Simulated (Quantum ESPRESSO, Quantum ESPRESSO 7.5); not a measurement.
## Pd(110), 5 layers against a metal electrode: a series in the charge of the slab

Aim: how the results for Pd(110), 5 layers against a metal electrode change with the charge of the slab.

Program: Quantum ESPRESSO 7.5. Level of theory: plane-wave DFT, PBE, GBRV ultrasoft pseudopotentials. Results are calculated unless marked as measured.

## 1. Starting point

Symmetry: Fm-3m, No. 225, cubic system. Conventional cell: a = 3.890 Å, b = 3.890 Å, c = 3.890 Å, α = 90.00°, β = 90.00°, γ = 90.00°. Nearest to Pd lie 12 Pd at 2.75 Å.

Coordinates:

```cif
data_structure
_symmetry_space_group_name_H-M 'Fm-3m'
_symmetry_Int_Tables_number 225
_cell_length_a 3.8900
_cell_length_b 3.8900
_cell_length_c 3.8900
_cell_angle_alpha 90.000
_cell_angle_beta 90.000
_cell_angle_gamma 90.000
_cell_volume 58.86
loop_
_atom_site_label
_atom_site_type_symbol
_atom_site_symmetry_multiplicity
_atom_site_Wyckoff_symbol
_atom_site_fract_x
_atom_site_fract_y
_atom_site_fract_z
_atom_site_occupancy
Pd1 Pd 4 a 0.00000 0.00000 0.00000 1
```

Set-up: The slab is relaxed neutral, then held. ESM with bc3: vacuum below and a metal electrode about 6 Å above the top atoms. Cold smearing of 0.02 Ry. Charges are set per cell from the starting area. The slabs take the lattice constants of the bulk relaxed by the same program.

Members 2, 3, 4.5, 6, 7 and 8 took the same steps and show in the table alone.

## 2. Variable-cell relaxation of the reference

The bulk crystal is relaxed in cell and atoms; the members are built on its lattice constants.

ref.vc.in

```
&control
  prefix = 'ref.vc'
  outdir = './out'
  pseudo_dir = './pseudo'
  nstep = 40
  forc_conv_thr = 0.0003
  calculation = 'vc-relax'
/
&system
  ibrav = 0
  nat = 1
  ntyp = 1
  ecutwfc = 50
  ecutrho = 250
  occupations = 'smearing'
  smearing = 'mv'
  degauss = 0.02
/
&electrons
  conv_thr = 1e-09
  mixing_beta = 0.4
  electron_maxstep = 120
/
&ions
/
&cell
  press_conv_thr = 0.3
/
ATOMIC_SPECIES
  Pd  106.4200  pd_pbe_v1.4.uspp.F.UPF
CELL_PARAMETERS angstrom
  0.00000000000000 1.94500000000000 1.94500000000000
  1.94500000000000 0.00000000000000 1.94500000000000
  1.94500000000000 1.94500000000000 0.00000000000000
ATOMIC_POSITIONS crystal
  Pd  0.000000000000 0.000000000000 0.000000000000
K_POINTS automatic
  18 18 18 0 0 0
```

Launch:

```bash
> OMP_NUM_THREADS=1 mpirun -n 4 pw.x -nk 4 -in ref.vc.in > ref.vc.out
```

Log:

```text
Program PWSCF v.7.5 starts
[citation notice left out]

     Parallel version (MPI & OpenMP), running on       4 processor cores
     Number of MPI processes:                 4
     Threads/MPI process:                     1

     MPI processes distributed on     1 nodes
[...]
Current dimensions of program PWSCF are:
     Max number of different atomic species (ntypx) = 10
     Max number of k-points (npk) =  40000
     Max angular momentum in pseudopotentials (lmaxx) =  4
     Message from routine setup:
     using ibrav=0 with symmetry is DISCOURAGED, use correct ibrav instead

     K-points division:     npool     =       4
     Subspace diagonalization in iterative solution of the eigenvalue problem:
     a serial algorithm will be used

     G-vector sticks info
     --------------------
     sticks:   dense  smooth     PW     G-vecs:    dense   smooth      PW
     Sum         463     367    121                 6615     4693     941

     Using Slab Decomposition

     bravais-lattice index     =            0
     lattice parameter (alat)  =       5.1980  a.u.
     unit-cell volume          =      99.3083 (a.u.)^3
     number of atoms/cell      =            1
     number of atomic types    =            1
     number of electrons       =        16.00
     number of Kohn-Sham states=           12
     kinetic-energy cutoff     =      50.0000  Ry
     charge density cutoff     =     250.0000  Ry
     scf convergence threshold =      1.0E-09
     mixing beta               =       0.4000
     number of iterations used =            8  plain     mixing
     energy convergence thresh.=      1.0E-04
     force convergence thresh. =      3.0E-04
     press convergence thresh. =      3.0E-01
     Exchange-correlation=  SLA  PW   PBX  PBC
                           (   1   4   3   4   0   0   0)
     nstep                     =           40

     celldm(1)=   5.197966  celldm(2)=   0.000000  celldm(3)=   0.000000
     celldm(4)=   0.000000  celldm(5)=   0.000000  celldm(6)=   0.000000

     crystal axes: (cart. coord. in units of alat)
               a(1) = (   0.000000   0.707107   0.707107 )
               a(2) = (   0.707107   0.000000   0.707107 )
               a(3) = (   0.707107   0.707107   0.000000 )

     reciprocal axes: (cart. coord. in units 2 pi/alat)
               b(1) = ( -0.707107  0.707107  0.707107 )
               b(2) = (  0.707107 -0.707107  0.707107 )
               b(3) = (  0.707107  0.707107 -0.707107 )

     PseudoPot. # 1 for Pd read from file:
     ./pseudo/pd_pbe_v1.4.uspp.F.UPF
     Pseudo is Ultrasoft + core correction, Zval = 16.0
     Generated by new atomic code, or converted to UPF format
     Using radial grid of  887 points,  6 beta functions with:
                l(1) =   0
                l(2) =   0
                l(3) =   1
                l(4) =   1
                l(5) =   2
                l(6) =   2
     Q(r) pseudized with  8 coefficients,  rinner =    1.130   1.130   1.130
                                                       1.130   1.130

     atomic species   valence    mass     pseudopotential
     Pd               16.00   106.42000     Pd( 1.00)

     48 Sym. Ops., with inversion, found

   Cartesian axes

     site n.     atom                  positions (alat units)
         1        Pd     tau(   1) = (   0.0000000   0.0000000   0.0000000  )

     number of k points=   195  Marzari-Vanderbilt smearing, width (Ry)=  0.0200

     Number of k-points >= 100: set verbosity='high' to print them.

     Dense  grid:     6615 G-vectors     FFT dimensions: (  27,  27,  27)

     Smooth grid:     4693 G-vectors     FFT dimensions: (  24,  24,  24)

     Estimated max dynamical RAM per process >      17.33 MB

     Estimated total dynamical RAM >      64.46 MB

     Initial potential from superposition of free atoms

     starting charge      15.5000, renormalised to      16.0000

     negative rho (up, down):  7.262E-02 0.000E+00
     Starting wfcs are   12 randomized atomic wfcs

     total cpu time spent up to now is        0.6 secs

     per-process dynamical memory:    16.5 Mb

     Self-consistent Calculation

     iteration #  1     ecut=    50.00 Ry     beta= 0.40
     Davidson diagonalization with overlap
     ethr =  1.00E-02,  avg # of iterations =  4.2

     negative rho (up, down):  7.178E-02 0.000E+00

     total cpu time spent up to now is        1.3 secs

     total energy              =    -198.47306982 Ry
     estimated scf accuracy    <       1.08858509 Ry

     iteration #  2     ecut=    50.00 Ry     beta= 0.40
[...]
negative rho (up, down):  7.235E-02 0.000E+00

[...]
total energy              =    -198.70062794 Ry
     estimated scf accuracy    <       0.01094935 Ry

     iteration #  3     ecut=    50.00 Ry     beta= 0.40
[...]
negative rho (up, down):  7.295E-02 0.000E+00

[...]
total energy              =    -198.70198506 Ry
     estimated scf accuracy    <       0.00168980 Ry

     iteration #  4     ecut=    50.00 Ry     beta= 0.40
[...]
negative rho (up, down):  7.299E-02 0.000E+00

[...]
total energy              =    -198.70205089 Ry
     estimated scf accuracy    <       0.00000337 Ry

     iteration #  5     ecut=    50.00 Ry     beta= 0.40
[...]
negative rho (up, down):  7.310E-02 0.000E+00

[...]
total energy              =    -198.70205213 Ry
     estimated scf accuracy    <       0.00000102 Ry

     iteration #  6     ecut=    50.00 Ry     beta= 0.40
[...]
negative rho (up, down):  7.310E-02 0.000E+00

[...]
total energy              =    -198.70205212 Ry
     estimated scf accuracy    <       0.00000054 Ry

     iteration #  7     ecut=    50.00 Ry     beta= 0.40
[...]
negative rho (up, down):  7.310E-02 0.000E+00

[...]
total energy              =    -198.70205222 Ry
     estimated scf accuracy    <          1.6E-09 Ry

     iteration #  8     ecut=    50.00 Ry     beta= 0.40
[...]
negative rho (up, down):  7.310E-02 0.000E+00

[...]
End of self-consistent calculation

     Number of k-points >= 100: set verbosity='high' to print the bands.

     the Fermi energy is    18.8119 ev

!    total energy              =    -198.70205222 Ry
     estimated scf accuracy    <          3.4E-10 Ry
     smearing contrib. (-TS)   =       0.00008104 Ry
[...]
End of self-consistent calculation

     Number of k-points >= 100: set verbosity='high' to print the bands.

     the Fermi energy is    17.7885 ev

!    total energy              =    -198.70311101 Ry
     estimated scf accuracy    <          5.3E-13 Ry
     smearing contrib. (-TS)   =       0.00007948 Ry
     internal energy E=F+TS    =    -198.70319049 Ry

     The total energy is F=E-TS. E is the sum of the following terms:
     one-electron contribution =     -46.36398240 Ry
     hartree contribution      =      36.52757764 Ry
     xc contribution           =     -31.34494635 Ry
     ewald contribution        =    -157.52183939 Ry

     convergence has been achieved in   4 iterations

     negative rho (up, down):  7.423E-02 0.000E+00

     Forces acting on atoms (cartesian axes, Ry/au):

     atom    1 type  1   force =     0.00000000    0.00000000    0.00000000

     Total force =     0.000000     Total SCF correction =     0.000000

     Computing stress (Cartesian axis) and pressure

     negative rho (up, down):  7.423E-02 0.000E+00
          total   stress  (Ry/bohr**3)                   (kbar)     P=        0.07
   0.00000051  -0.00000000   0.00000000            0.07       -0.00        0.00
  -0.00000000   0.00000051   0.00000000           -0.00        0.07        0.00
  -0.00000000   0.00000000   0.00000051           -0.00        0.00        0.07

     Energy error            =      1.6E-07 Ry
     Gradient error          =      0.0E+00 Ry/Bohr
     Cell gradient error     =      7.5E-02 kbar

     bfgs converged in   3 scf cycles and   2 bfgs steps
     (criteria: energy <  1.0E-04 Ry, force <  3.0E-04 Ry/Bohr, cell <  3.0E-01 kbar)

     End of BFGS Geometry Optimization

     Final enthalpy           =    -198.7031110105 Ry

     File ./out/ref.vc.bfgs deleted, as requested
Begin final coordinates
     new unit-cell volume =    103.42283 a.u.^3 (    15.32568 Ang^3 )
     density =     11.53062 g/cm^3

CELL_PARAMETERS (angstrom)
  -0.000000000   1.971499193   1.971499193
   1.971499193  -0.000000000   1.971499193
   1.971499193   1.971499193  -0.000000000

ATOMIC_POSITIONS (crystal)
Pd               0.0000000000        0.0000000000        0.0000000000
End final coordinates

[...]
Final scf calculation at the relaxed structure.
     The G-vectors are recalculated for the final unit cell
     Results may differ from those at the preceding step.

     G-vector sticks info
     --------------------
     sticks:   dense  smooth     PW     G-vecs:    dense   smooth      PW
     Sum         475     379    121                 6855     4957     941

     Using Slab Decomposition

     bravais-lattice index     =            0
     lattice parameter (alat)  =       5.1980  a.u.
     unit-cell volume          =     103.4228 (a.u.)^3
     number of atoms/cell      =            1
     number of atomic types    =            1
     number of electrons       =        16.00
     number of Kohn-Sham states=           12
     kinetic-energy cutoff     =      50.0000  Ry
     charge density cutoff     =     250.0000  Ry
     scf convergence threshold =      1.0E-11
     mixing beta               =       0.4000
     number of iterations used =            8  plain     mixing
     press convergence thresh. =      3.0E-01
     Exchange-correlation=  SLA  PW   PBX  PBC
                           (   1   4   3   4   0   0   0)

     celldm(1)=   5.197966  celldm(2)=   0.000000  celldm(3)=   0.000000
     celldm(4)=   0.000000  celldm(5)=   0.000000  celldm(6)=   0.000000

     crystal axes: (cart. coord. in units of alat)
               a(1) = (  -0.000000   0.716741   0.716741 )
               a(2) = (   0.716741  -0.000000   0.716741 )
               a(3) = (   0.716741   0.716741  -0.000000 )

     reciprocal axes: (cart. coord. in units 2 pi/alat)
               b(1) = ( -0.697602  0.697602  0.697602 )
               b(2) = (  0.697602 -0.697602  0.697602 )
               b(3) = (  0.697602  0.697602 -0.697602 )

     PseudoPot. # 1 for Pd read from file:
     ./pseudo/pd_pbe_v1.4.uspp.F.UPF
     Pseudo is Ultrasoft + core correction, Zval = 16.0
     Generated by new atomic code, or converted to UPF format
     Using radial grid of  887 points,  6 beta functions with:
                l(1) =   0
                l(2) =   0
                l(3) =   1
                l(4) =   1
                l(5) =   2
                l(6) =   2
     Q(r) pseudized with  8 coefficients,  rinner =    1.130   1.130   1.130
                                                       1.130   1.130

     atomic species   valence    mass     pseudopotential
     Pd               16.00   106.42000     Pd( 1.00)

     48 Sym. Ops., with inversion, found

   Cartesian axes

     site n.     atom                  positions (alat units)
         1        Pd     tau(   1) = (   0.0000000   0.0000000   0.0000000  )

     number of k points=   195  Marzari-Vanderbilt smearing, width (Ry)=  0.0200

     Number of k-points >= 100: set verbosity='high' to print them.

     Dense  grid:     6855 G-vectors     FFT dimensions: (  27,  27,  27)

     Smooth grid:     4957 G-vectors     FFT dimensions: (  24,  24,  24)

     Estimated max dynamical RAM per process >      17.89 MB

     Estimated total dynamical RAM >      66.53 MB

     Initial potential from superposition of free atoms

     starting charge      15.5000, renormalised to      16.0000

     negative rho (up, down):  7.390E-02 0.000E+00
     Starting wfcs are   12 randomized atomic wfcs

     total cpu time spent up to now is       11.3 secs

     per-process dynamical memory:    23.5 Mb

     Self-consistent Calculation

     iteration #  1     ecut=    50.00 Ry     beta= 0.40
     Davidson diagonalization with overlap
     ethr =  1.00E-06,  avg # of iterations = 10.0

     negative rho (up, down):  7.296E-02 0.000E+00

     total cpu time spent up to now is       12.6 secs

     total energy              =    -198.44935344 Ry
     estimated scf accuracy    <       1.15983341 Ry

[...]
iteration # 10     ecut=    50.00 Ry     beta= 0.40
[...]
negative rho (up, down):  7.423E-02 0.000E+00

[...]
End of self-consistent calculation

     Number of k-points >= 100: set verbosity='high' to print the bands.

     the Fermi energy is    17.7886 ev

!    total energy              =    -198.70318503 Ry
     estimated scf accuracy    <          2.4E-12 Ry
     smearing contrib. (-TS)   =       0.00007945 Ry
     internal energy E=F+TS    =    -198.70326449 Ry

     The total energy is F=E-TS. E is the sum of the following terms:
     one-electron contribution =     -46.36423266 Ry
     hartree contribution      =      36.52782488 Ry
     xc contribution           =     -31.34501733 Ry
     ewald contribution        =    -157.52183938 Ry

     convergence has been achieved in  10 iterations

     negative rho (up, down):  7.423E-02 0.000E+00

     Forces acting on atoms (cartesian axes, Ry/au):

     atom    1 type  1   force =     0.00000000    0.00000000    0.00000000

     Total force =     0.000000     Total SCF correction =     0.000000

     Computing stress (Cartesian axis) and pressure

     negative rho (up, down):  7.423E-02 0.000E+00
          total   stress  (Ry/bohr**3)                   (kbar)     P=        0.79
   0.00000534   0.00000000  -0.00000000            0.79        0.00       -0.00
   0.00000000   0.00000534   0.00000000            0.00        0.79        0.00
   0.00000000   0.00000000   0.00000534            0.00        0.00        0.79

[...]
=------------------------------------------------------------------------------=
   JOB DONE.
=------------------------------------------------------------------------------=
[...]
```

Run time: 18 s. Hardware: 4 MPI ranks of Arm Neoverse V1, shared host; peak memory 0.22 GiB.

The steps of the relaxation:

| step | energy less that of the first step (eV) | largest force (eV/Å) | volume (Å³) |
| --- | --- | --- | --- |
| 1 | 0.0000 | 0.0000 | 14.72 |
| 2 | -0.0144 | 0.0000 | 15.32 |
| 3 | -0.0144 | 0.0000 | 15.33 |
| 4 | -0.0154 | 0.0000 | 15.33 |

| conventional cell, symmetrised | before | after | change |
| --- | --- | --- | --- |
| a (Å) | 3.890 | 3.943 | +1.4 % |
| b (Å) | 3.890 | 3.943 | +1.4 % |
| c (Å) | 3.890 | 3.943 | +1.4 % |
| volume (Å³/atom) | 14.72 | 15.33 | +4.1 % |

Final coordinates:

```
CELL_PARAMETERS angstrom
0.00000 1.97150 1.97150
1.97150 0.00000 1.97150
1.97150 1.97150 0.00000
ATOMIC_POSITIONS crystal
Pd 0.00000 0.00000 0.00000
```

 The last row is no step: it is a fresh SCF in the final cell with a new plane-wave basis, -1 meV from the row before.

This step gave:

* free energy: -2703.4946 eV
* Fermi energy: 17.79 eV

[end of part 1 of 4]

[Logs are printed without paths, hosts, clocks, repeated set-up lines and the standing remarks that a program may print on its own settings, such as how far it seeks lower states.]

[Hosts, paths, dates, database ids (printed as entryN), source tags and the programs' standing remarks are cut or masked in the printed files.]

[Maps of the electrostatic potential energy from the unnamed code leave out the sawtooth potential of an applied field or a dipole correction, so their vacuum need not be flat; planar profiles and work functions include it.]
